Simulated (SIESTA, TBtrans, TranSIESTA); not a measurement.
# Transport through 11 atomic layers of ZnSe(001), Se-terminated, between Ag(100) leads (relaxed at zero bias, lead layers held), part 2 of 4

A study of how the conductance of 11 atomic layers of ZnSe(001), Se-terminated, between Ag(100) leads (relaxed at zero bias, lead layers held) changes with the level of theory. The current runs along the third cell vector; the first and last atoms are layers of the leads.

SIESTA 5.4.2, TranSIESTA 5.4.2 and TBtrans 5.4.2; PBE, numerical atomic orbitals (DZP), PseudoDojo norm-conserving files converted to PSML; other levels are named step by step (the session's first sound run).

So far. Step 2 (Relaxing the channel): The path lists 13 of the run's 14 geometries; the energy of the last one is missing from the table. From the first geometry to the last the energy changes by -0.127 eV. Step 3 (One principal layer of the lead): SIESTA lists orbital radii in bohr. The longest on the lead's atoms, 6.90 bohr, is 3.65 Å, so two such orbitals overlap up to 7.30 Å; the nearest atoms of layers two apart are 10.58 Å apart.

## 4. Self-consistent junction, 0 V

This step: PBE, numerical atomic orbitals (DZP), PseudoDojo norm-conserving files converted to PSML; open system by non-equilibrium Green functions (TranSIESTA 5.4.2).

System of this step: 11 atomic layers of ZnSe(001), Se-terminated, between Ag(100) leads as built, then relaxed. The cell holds 37 atoms: 26 Ag, 6 Se and 5 Zn. Its edges and angles: a = 4.150 Å, b = 4.150 Å, c = 42.508 Å, α = 90.0°, β = 90.0°, γ = 90.0°. Regions: left electrode layer, 8 atoms (8 Ag); scattering region, 21 atoms (10 Ag, 6 Se and 5 Zn); right electrode layer, 8 atoms (8 Ag). The structure's axis is c.

Now the junction itself. A periodic cycle gives a start, then the density is found from Green functions with open boundaries, summed on a complex contour that starts below the deepest valence shell.

File DEV.fdf:

```
SystemLabel DEV
NumberOfAtoms 37
NumberOfSpecies 3
%block ChemicalSpeciesLabel
  1 47 Ag
  2 34 Se
  3 30 Zn
%endblock ChemicalSpeciesLabel
LatticeConstant 1.0 Ang
%block LatticeVectors
  4.150000 0.000000 0.000000
  0.000000 4.150000 0.000000
  0.000000 0.000000 42.507893
%endblock LatticeVectors
AtomicCoordinatesFormat Ang
%block AtomicCoordinatesAndAtomicSpecies
  0.000000 0.000000 1.037500 1
  2.075000 2.075000 1.037500 1
  2.075000 0.000000 3.112500 1
  0.000000 2.075000 3.112500 1
  0.000000 0.000000 5.187500 1
  2.075000 2.075000 5.187500 1
  2.075000 0.000000 7.262500 1
  0.000000 2.075000 7.262500 1
  0.000000 0.000000 9.324841 1
  2.075000 2.075000 9.309007 1
  2.075000 -0.000000 11.263598 1
  0.000000 2.075000 11.439461 1
  0.000000 0.000000 13.237017 2
  2.075000 0.000001 14.660829 3
  2.075000 2.075000 16.043939 2
  0.000000 2.075000 17.428669 3
  -0.000001 -0.000000 18.817279 2
  2.075001 -0.000000 20.217847 3
  2.075000 2.075000 21.617906 2
  -0.000000 2.075000 23.004498 3
  0.000000 -0.000000 24.389307 2
  2.074998 -0.000000 25.769529 3
  2.075000 2.074999 27.196495 2
  2.075000 -0.000000 29.170464 1
  0.000000 2.075000 28.995226 1
  0.000000 0.000000 31.130854 1
  2.075000 2.075000 31.115760 1
  2.075004 -0.000004 33.193259 1
  0.000000 2.075000 33.192553 1
  0.000000 0.000000 35.245393 1
  2.075000 2.075000 35.245393 1
  2.075000 0.000000 37.320393 1
  0.000000 2.075000 37.320393 1
  0.000000 0.000000 39.395393 1
  2.075000 2.075000 39.395393 1
  2.075000 0.000000 41.470393 1
  0.000000 2.075000 41.470393 1
%endblock AtomicCoordinatesAndAtomicSpecies
XC.Functional GGA
XC.Authors PBE
PAO.BasisSize DZP
PAO.EnergyShift 0.01 Ry
PAO.SplitNorm 0.15
Mesh.Cutoff 300 Ry
ElectronicTemperature 300 K
Spin non-polarized
MaxSCFIterations 200
SCF.MustConverge true
SCF.DM.Tolerance 0.002
SCF.H.Tolerance 0.03 eV
TS.SCF.DM.Tolerance 0.0001
TS.SCF.H.Tolerance 2.205e-04 Ry
SCF.Mixer.Method Pulay
SCF.Mixer.Weight 0.05
SCF.Mixer.History 10
WriteMullikenPop 1
%block kgrid.MonkhorstPack
  6 0 0 0.0
  0 6 0 0.0
  0 0 2 0.0
%endblock kgrid.MonkhorstPack
%block TS.Elecs
  Left
  Right
%endblock TS.Elecs
%block TS.Elec.Left
  HS ELEC.TSHS
  DM-init bulk
  chemical-potential Left
  semi-inf-direction -A3
  electrode-position 1
  bulk true
  Eta 0.0001 eV
  Out-of-core true
  tbt.Out-of-core false
%endblock TS.Elec.Left
%block TS.Elec.Right
  HS ELEC.TSHS
  DM-init bulk
  chemical-potential Right
  semi-inf-direction +A3
  electrode-position end -1
  bulk true
  Eta 0.0001 eV
  Out-of-core true
  tbt.Out-of-core false
%endblock TS.Elec.Right
%block TS.ChemPots
  Left
  Right
%endblock TS.ChemPots
%block TS.ChemPot.Left
  mu V/2
  contour.eq
    begin
      C-Left
      T-Left
    end
%endblock TS.ChemPot.Left
%block TS.Contour.C-Left
  part circle
  from -150.0 eV + V/2 to -10 kT + V/2
  points 40
  method g-legendre
%endblock TS.Contour.C-Left
%block TS.Contour.T-Left
  part tail
  from prev to inf
  points 10
  method g-fermi
%endblock TS.Contour.T-Left
%block TS.ChemPot.Right
  mu -V/2
  contour.eq
    begin
      C-Right
      T-Right
    end
%endblock TS.ChemPot.Right
%block TS.Contour.C-Right
  part circle
  from -150.0 eV - V/2 to -10 kT - V/2
  points 40
  method g-legendre
%endblock TS.Contour.C-Right
%block TS.Contour.T-Right
  part tail
  from prev to inf
  points 10
  method g-fermi
%endblock TS.Contour.T-Right
TS.Elecs.Neglect.Principal true
TS.Contours.Eq.Pole 2.5 eV
%block TS.Contours.nEq
  neq
%endblock TS.Contours.nEq
%block TS.Contour.nEq.neq
  part line
  from -|V|/2 - 5 kT to |V|/2 + 5 kT
  delta 0.02 eV
  method mid-rule
%endblock TS.Contour.nEq.neq
Diag.ParallelOverK true
SaveElectrostaticPotential true
DM.UseSaveDM true
SolutionMethod transiesta
TS.Voltage 0 eV
TS.SCF.dQ.Converge false
TS.Contours.nEq.Eta 0.005 eV
```

Launch:

```
OMP_NUM_THREADS=1 mpirun -n 4 siesta DEV.fdf > dzp.scf0.out
```

Log:

```text
[set-up: chosen lines alone; mixer, timer, moment and ruler lines and repeats of a warning are left out throughout]
                           *  WELCOME TO SIESTA  *
reinit: Reading from file DEV.fdf
reinit: System Label: DEV
Semicore shell(s) with  8 electrons included in the valence for Ag
Semicore shell(s) with 10 electrons included in the valence for Se
Semicore shell(s) with  8 electrons included in the valence for Zn
# WARNING: This information might be incomplete!
siesta: System type = bulk
initatomlists: Number of atoms, orbitals, and projectors:     37   697   666
redata: Spin configuration                          = none
redata: Mesh Cutoff                                 =   300.0000 Ry
redata: Max. number of SCF Iter                     =      200
Total number of electrons:   690.000000
siesta: k-grid: Number of k-points = 46
Electrode: Left has very few k-points in the semi-infinite direction, at least 20 is recommended.
ts: Voltage                                         =    0.0000 Volts
ts: Electronic temperature                          =  300.000000 K
ts: Solution method                                 =    BTD
ts:           >> Electrodes <<
ts: >> Left
ts:   Semi-infinite direction for electrode         = negative wrt. E3
ts:   Chemical shift                                =    0.000000 eV
ts:   Electronic temperature                        =  300.000000 K
ts:   Bulk H, S in electrode region                 =    T
ts: >> Right
ts:   Semi-infinite direction for electrode         = positive wrt. E3
ts:   Chemical shift                                =    0.000000 eV
ts:   Electronic temperature                        =  300.000000 K
ts:   Bulk H, S in electrode region                 =    T
ts:            >> Residual contour <<
ts:    Number of poles                              =   16
ts:          >> Equilibrium contour <<
 Left principal cell is perfect!
 Right principal cell is perfect!
Attempting to read DM, EDM from TSDE file... Failed...
Attempting to read DM from file... Failed...
transiesta: Initialization run using siesta
InitMesh: MESH = 48 x 48 x 450 = 1036800
InitMesh: Mesh cutoff (required, used) =   300.000   309.733 Ry
[...]
iscf     Eharris(eV)        E_KS(eV)     FreeEng(eV)     dDmax    Ef(eV) dHmax(eV)
   scf:    1  -157185.395072  -157640.866670  -157640.912621  1.476445 -0.212953 65.256965
   scf:    2  -157692.599704  -157699.785271  -157699.803540  0.201163 -0.830563 75.851863
   scf:    3  -157745.558781  -157743.989860  -157744.009866  0.354338 -0.570301 37.157136
   scf:    4  -157778.706356  -157761.781555  -157761.802186  0.064392 -0.764475 36.237045
   scf:    5  -157876.354244  -157829.301473  -157829.328567  0.381049 -1.665870 41.168341
   scf:    6  -157841.114630  -157838.673246  -157838.702226  0.057726 -1.761839 37.611778
   scf:    7  -157868.196189  -157858.989097  -157859.011287  0.299294 -2.390429 35.952680
   scf:    8  -157868.756860  -157864.805790  -157864.825996  0.038121 -2.529846 18.869589
   scf:    9  -157867.208940  -157866.767748  -157866.789053  0.041240 -2.699015  2.506582
   scf:   10  -157866.796517  -157866.806410  -157866.827710  0.015936 -2.710032  1.228491
   scf:   11  -157866.761878  -157866.800759  -157866.821357  0.012624 -2.718683  2.600238
   scf:   12  -157866.819342  -157866.843164  -157866.864189  0.011056 -2.733827  0.527059
   scf:   13  -157866.841719  -157866.848372  -157866.870015  0.015791 -2.740754  0.871699
   scf:   14  -157866.858267  -157866.859486  -157866.881010  0.008082 -2.756806  0.462363
   scf:   15  -157866.859923  -157866.859940  -157866.881517  0.002483 -2.756625  0.583351
   scf:   16  -157866.860801  -157866.861569  -157866.883402  0.005349 -2.765172  0.183013
   scf:   17  -157866.862768  -157866.862300  -157866.884178  0.002391 -2.769419  0.068528
   scf:   18  -157866.862632  -157866.862497  -157866.884438  0.002403 -2.775502  0.055660
   scf:   19  -157866.862558  -157866.862533  -157866.884483  0.000416 -2.776473  0.019369
SCF Convergence by DM+H criterion
max |DM_out - DM_in|         :     0.0004160624
max |H_out - H_in|      (eV) :     0.0193685208
SCF cycle converged after 19 iterations
[...]
*  WELCOME TO TRANSIESTA  *
[...]
transiesta: Initializing bulk DM in electrodes.
[...]
transiesta: Charge distribution, target =    690.00000
Total charge                  [Q]  :    689.99957
Device                        [D]  :    385.30516
Left                          [E1] :   151.30580
Left                 / device [C1] :     0.66618
Right                         [E2] :   151.30580
Right                / device [C2] :     0.72243
Other                         [O]  :      0.69420
Excess charge                [dQ]  : -4.28775E-04
ts-q:         D        E1        C1        E2        C2         dQ
ts-q:   385.532   151.306     1.063   151.306     1.086  0.987E+00
[...]
iscf     Eharris(eV)        E_KS(eV)     FreeEng(eV)     dDmax    Ef(eV) dHmax(eV)
ts-scf:    1  -180083.537478  -180077.220542  -180077.220542  0.152898 -2.776473 15.615990
ts-q:   385.897   151.306     0.120   151.306    -0.093 -0.770E+00
ts-scf:    2  -179967.558827  -180029.259376  -180029.259376  0.203100 -2.776473 31.355245
[... further lines left out ...]
ts-q:   385.314   151.306     0.844   151.306     0.882  0.346E+00
ts-scf:   11  -180075.042596  -180073.753100  -180073.753100  0.005474 -2.776473  4.551915
ts-q:   385.241   151.306     0.762   151.306     0.785  0.931E-01
ts-scf:   12  -180067.620571  -180070.919072  -180070.919072  0.027393 -2.776473  1.178068
ts-q:   385.245   151.306     0.763   151.306     0.785  0.987E-01
ts-scf:   13  -180070.829233  -180070.872078  -180070.872078  0.000935 -2.776473  1.207471
ts-q:   385.220   151.306     0.722   151.306     0.728 -0.244E-01
ts-scf:   14  -180067.271966  -180069.130420  -180069.130420  0.011756 -2.776473  0.559877
ts-q:   385.226   151.306     0.732   151.306     0.745  0.940E-02
ts-scf:   15  -180070.149971  -180069.635126  -180069.635126  0.002936 -2.776473  0.140925
ts-q:   385.225   151.306     0.729   151.306     0.744  0.461E-02
ts-scf:   16  -180069.484062  -180069.560818  -180069.560818  0.000651 -2.776473  0.116650
ts-q:   385.231   151.306     0.736   151.306     0.755  0.277E-01
ts-scf:   17  -180070.078338  -180069.814786  -180069.814786  0.002343 -2.776473  0.209724
ts-q:   385.228   151.306     0.732   151.306     0.749  0.149E-01
ts-scf:   18  -180069.451292  -180069.636583  -180069.636583  0.001144 -2.776473  0.026936
ts-q:   385.226   151.306     0.730   151.306     0.744  0.612E-02
ts-scf:   19  -180069.391496  -180069.516254  -180069.516254  0.000777 -2.776473  0.098873
ts-q:   385.228   151.306     0.731   151.306     0.747  0.127E-01
ts-scf:   20  -180069.695874  -180069.604603  -180069.604603  0.000672 -2.776473  0.002765
ts-q:   385.228   151.306     0.732   151.306     0.748  0.135E-01
ts-scf:   21  -180069.629134  -180069.616669  -180069.616669  0.000108 -2.776473  0.009447
ts-q:   385.228   151.306     0.732   151.306     0.748  0.128E-01
ts-scf:   22  -180069.595996  -180069.606494  -180069.606494  0.000053 -2.776473  0.000318
SCF Convergence by DM+H criterion
max |DM_out - DM_in|         :     0.0000530207
max |H_out - H_in|      (eV) :     0.0003183247
     Q(TS) - Q(dev)          :     0.0128325155
SCF cycle converged after 22 iterations
[...]
siesta: E_KS(eV) =          -157866.2705
[...]
Max    1.471550    constrained
[...]
Max    1.471550    constrained
[...]
transiesta: Charge distribution, target =    690.00000
Total charge                  [Q]  :    690.01283
Device                        [D]  :    385.22791
Left                          [E1] :   151.30580
Left                 / device [C1] :     0.73157
Right                         [E2] :   151.30580
Right                / device [C2] :     0.74756
Other                         [O]  :      0.69420
Excess charge                [dQ]  :  1.28325E-02
[...]
siesta: Final energy (eV):
siesta:  Band Struct. =  -23681.163144
siesta:       Kinetic =   62945.548941
siesta:       Hartree =  101995.968767
siesta:         Edftu =       0.000000
siesta:       Eso     =       0.000000
siesta:    Ext. field =       0.000000
siesta:         Exch. =  -22139.473071
siesta:         Corr. =   -1258.722985
siesta:     Bulk bias =       0.000000
siesta:   Exch.-corr. =  -23398.196056
siesta:  Ion-electron = -270676.403255
siesta:       Ion-ion =  -28733.188908
siesta:       Ekinion =       0.000000
siesta: D3 dispersion =       0.000000
siesta:         Total = -157866.270511
ts:         E-dN  =       0.000000
ts:     Band Stru =  -13844.207158
ts:       Kinetic =   39895.195456
ts:      Ion-elec = -269829.385754
ts:         Total = -180069.606494
siesta:         Fermi =      -2.776473
[...]
WARNING: BASIS_ENTHALPY and BASIS_HARRIS_ENTHALPY files are deprecated. They will be removed in future releases.
[...]
Job completed
Job completed
```

Elapsed: 9.8 min, on 4 MPI ranks of Arm Neoverse V2, shared host; peak memory 1.4 GiB.

Numbers from this step:

```
orbitals                         : 697
excess charge of the open region : 0.0128 e
```

The open region is not held to a fixed charge; it ends 0.013 electron over neutrality, which is small.

(Continued in part 3 of 4.)

[Logs are printed without paths, hosts, clocks, repeated set-up lines and the standing remarks that a program may print on its own settings, such as how far it seeks lower states.]

[Hosts, paths, dates, database ids (printed as entryN), source tags and the programs' standing remarks are cut or masked in the printed files.]

[The hand estimate by Mott's formula is printed only where it lies within 25 % of the full integral.]
